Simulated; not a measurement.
# Simulated STM of Pd(100)-(2x1)-Br, hollow site, part 2 of 2

Aim: Tersoff-Hamann images and vacuum spectra of Pd(100)-(2x1)-Br, hollow site.

Plane-wave DFT, PBE, built-in PAW (the session's first sound run).

So far, work function, upper face (eV): step 2 (relaxation) 4.93; step 3 (band densities for the images) 5.01.

## Step 5: A changed input

This step: plane-wave DFT, PBE, built-in PAW; Tersoff-Hamann images, but for the change named below.

Another changed input: it repeats the earlier run that gave the images with hamiltonian.xc from pbe to lda, basis.xc_grid to 2 and accuracy to medium; its output block differs too.

The input, input.yaml:

```yaml
crystal:
  lattice:
    - [5.5012907576, 0.0, 0.0]
    - [0.0, 2.7506453788, 0.0]
    - [0.0, 0.0, 24.6220083939]
  atoms:
    - { symbol: Pd, position: [0.25, 0.5, 0.3452196045] }
    - { symbol: Pd, position: [0.75, 0.5, 0.3452196045] }
    - { symbol: Pd, position: [0.0, 0.0, 0.4242139728] }
    - { symbol: Pd, position: [0.5, 0.0, 0.4242139728] }
    - { symbol: Pd, position: [0.25, 0.5, 0.5048855552] }
    - { symbol: Pd, position: [0.75, 0.5, 0.5064816919] }
    - { symbol: Pd, position: [-0.0036532903, 0.0, 0.5876113228] }
    - { symbol: Pd, position: [0.5036532903, 0.0, 0.5876113228] }
    - { symbol: Br, position: [0.25, 0.5, 0.6692771794] }
kpoints:
  mp_grid: { grid: [12, 22, 1] }
hamiltonian:
  xc: lda
scf:
  occupations: { method: fermi_dirac, width: 0.05 }
  convergence: { dr2_threshold: 1.0e-09 }
  n_extra_bands: 20
efield:
  axis: 3
  dipole_correction: true
  ramp_position: 0.97
  ramp_width: 0.06
output:
  band_densities: [{ e_range: [-1.0, 0] }, { e_range: [0, 1.0] }]
  write_potential: true
  write_density: true
  volumetric_format: npy
basis:
  xc_grid: 2
accuracy: medium
```

Launch:

```
$ dft run input.yaml --threads 4 --pin off --max-ram 6144MiB --backend cpu --events-out ev --progress --plain --runs-dir out
```

Elapsed: 50 s, on 4 threads of AMD EPYC 9R45 (Zen 5), shared host; peak memory 3.1 GiB; 3.3 min of CPU time.

Numbers from this step:

```
energy at zero smearing        : -57447.1696 eV
work function, upper face      : 5.285 eV
work function, lower face      : 5.543 eV
dipole along the normal        : 0.02161 e·Å
decay constant at -1 V         : 1.378 Å⁻¹
decay constant at +1 V         : 1.223 Å⁻¹
step between the vacuum levels : -0.2584 eV
```

Tip height over the top atom over a1 and a2. Constant current at the density 4.664e-05 e/Å^3, sample bias -1 V.

Ten even steps from '0' (2.06 Å) to '9' (3.29 Å):
```
67889998876542000245
67889998876542000245
67899999876542000245
77899999877542101245
78899999887642101246
78899999887643101346
78999999987643101346
78999999987653111356
78999999987653111356
78999999987653111356
78999999987653111356
78999999987653111356
78999999987643101346
78899999887643101346
78899999887642101246
77899999877542101245
67899999876542000245
67889998876542000245
67889998876542000245
67889998876532000235
```
Columns: a1 from 0 to 0.95; rows upwards: a2 from 0 to 0.95.

Tip height over the top atom over a1 and a2. Constant current at the density 4.421e-05 e/Å^3, sample bias +1 V.

Ten even steps from '_' (1.94 Å) to '@' (3.32 Å):
```
**##%%%%@@@@@@%%%%##**++==::______::==++
**##%%@@@@@@@@@@%%##**++==::______::==++
####%%@@@@@@@@@@%%####++==::______::==++
##%%%%@@@@@@@@@@%%%%##++==::..__..::==++
##%%%%@@@@@@@@@@%%%%##**==::..__..::==**
##%%%%@@@@@@@@@@%%%%##**==--..__..--==**
##%%@@@@@@@@@@@@@@%%##**==--..__..--==**
##%%@@@@@@@@@@@@@@%%##**==--..__..--==**
##%%@@@@@@@@@@@@@@%%##**++--..__..--++**
##%%@@@@@@@@@@@@@@%%##**++--..__..--++**
##%%@@@@@@@@@@@@@@%%##**++--..__..--++**
##%%@@@@@@@@@@@@@@%%##**==--..__..--==**
##%%@@@@@@@@@@@@@@%%##**==--..__..--==**
##%%%%@@@@@@@@@@%%%%##**==--..__..--==**
##%%%%@@@@@@@@@@%%%%##**==::..__..::==**
##%%%%@@@@@@@@@@%%%%##++==::..__..::==++
####%%@@@@@@@@@@%%####++==::______::==++
**##%%@@@@@@@@@@%%##**++==::______::==++
**##%%%%@@@@@@%%%%##**++==::______::==++
**##%%%%@@@@@@%%%%##**++==::______::==++
```
Columns: a1 from 0 to 0.95; rows upwards: a2 from 0 to 0.95.

```tsv
quantity	this run	earlier run	difference
work function, upper face (eV)	5.285	5.015	0.27
work function, lower face (eV)	5.543	5.125	0.42
dipole along the normal (e·Å)	0.02161	0.009254	0.012
decay constant at -1 V (Å⁻¹)	1.378	1.344	0.034
corrugation at -1 V, setpoint from 3 Å (Å)	1.238	1.265	-0.026
decay constant at +1 V (Å⁻¹)	1.223	1.182	0.041
corrugation at +1 V, setpoint from 3 Å (Å)	1.381	1.415	-0.034
```

What moves beyond 0.01 in its unit (for the dipole 0.5 % and 5e-5 e·Å, for corrugations under 0.1 Å a tenth of their size): dipole along the normal (+0.0124 e·Å), work function, lower face (+0.418 eV), work function, upper face (+0.27 eV), decay constant at +1 V (+0.041 Å⁻¹) and corrugation at +1 V, setpoint from 3 Å (-0.0341 Å), among others.

## Step 6: Results

```json
{"work function": "5.01 eV", "filled states, sample bias -0.3 V, setpoint the mean density at 3 Å": "corrugation 1.6 Å, highest over Br", "filled states, sample bias -0.3 V, setpoint the mean density at 5 Å": "corrugation 0.55 Å, highest over Br", "filled states, sample bias -1 V, setpoint the mean density at 3 Å": "corrugation 1.3 Å, highest over Br", "filled states, sample bias -1 V, setpoint the mean density at 5 Å": "corrugation 0.53 Å, highest over Br", "filled states, sample bias -2 V, setpoint the mean density at 3 Å": "corrugation 1.3 Å, highest over Br", "filled states, sample bias -2 V, setpoint the mean density at 5 Å": "corrugation 0.55 Å, highest over Br", "empty states, sample bias +0.3 V, setpoint the mean density at 3 Å": "corrugation 1.5 Å, highest over Br", "empty states, sample bias +0.3 V, setpoint the mean density at 5 Å": "corrugation 0.56 Å, highest over Br", "empty states, sample bias +1 V, setpoint the mean density at 3 Å": "corrugation 1.4 Å, highest over Br", "empty states, sample bias +1 V, setpoint the mean density at 5 Å": "corrugation 0.55 Å, highest over Br", "empty states, sample bias +2 V, setpoint the mean density at 3 Å": "corrugation 1.2 Å, highest over Br", "empty states, sample bias +2 V, setpoint the mean density at 5 Å": "corrugation 0.53 Å, highest over Br"}
```

In words: The bright spots lie over Br in the filled states and over Br in the empty states, with corrugations from 0.53 to 1.6 Å. Between 3 and 5 Å the density falls as exp(−2κz) with κ from 1.11 to 1.37 Å⁻¹, so the current drops by a factor of 9.1 to 15 per ångström. The Tersoff-Hamann model takes an s-wave tip and leaves out forces between tip and sample. The in-plane cell was held at the value typed in, not relaxed. Spin-orbit coupling is left out, which matters for the bands of elements this heavy.

[Logs are printed without paths, hosts, clocks, repeated set-up lines and the standing remarks that a program may print on its own settings, such as how far it seeks lower states.]

[Hosts, paths, dates, database ids (printed as entryN), source tags and the programs' standing remarks are cut or masked in the printed files.]
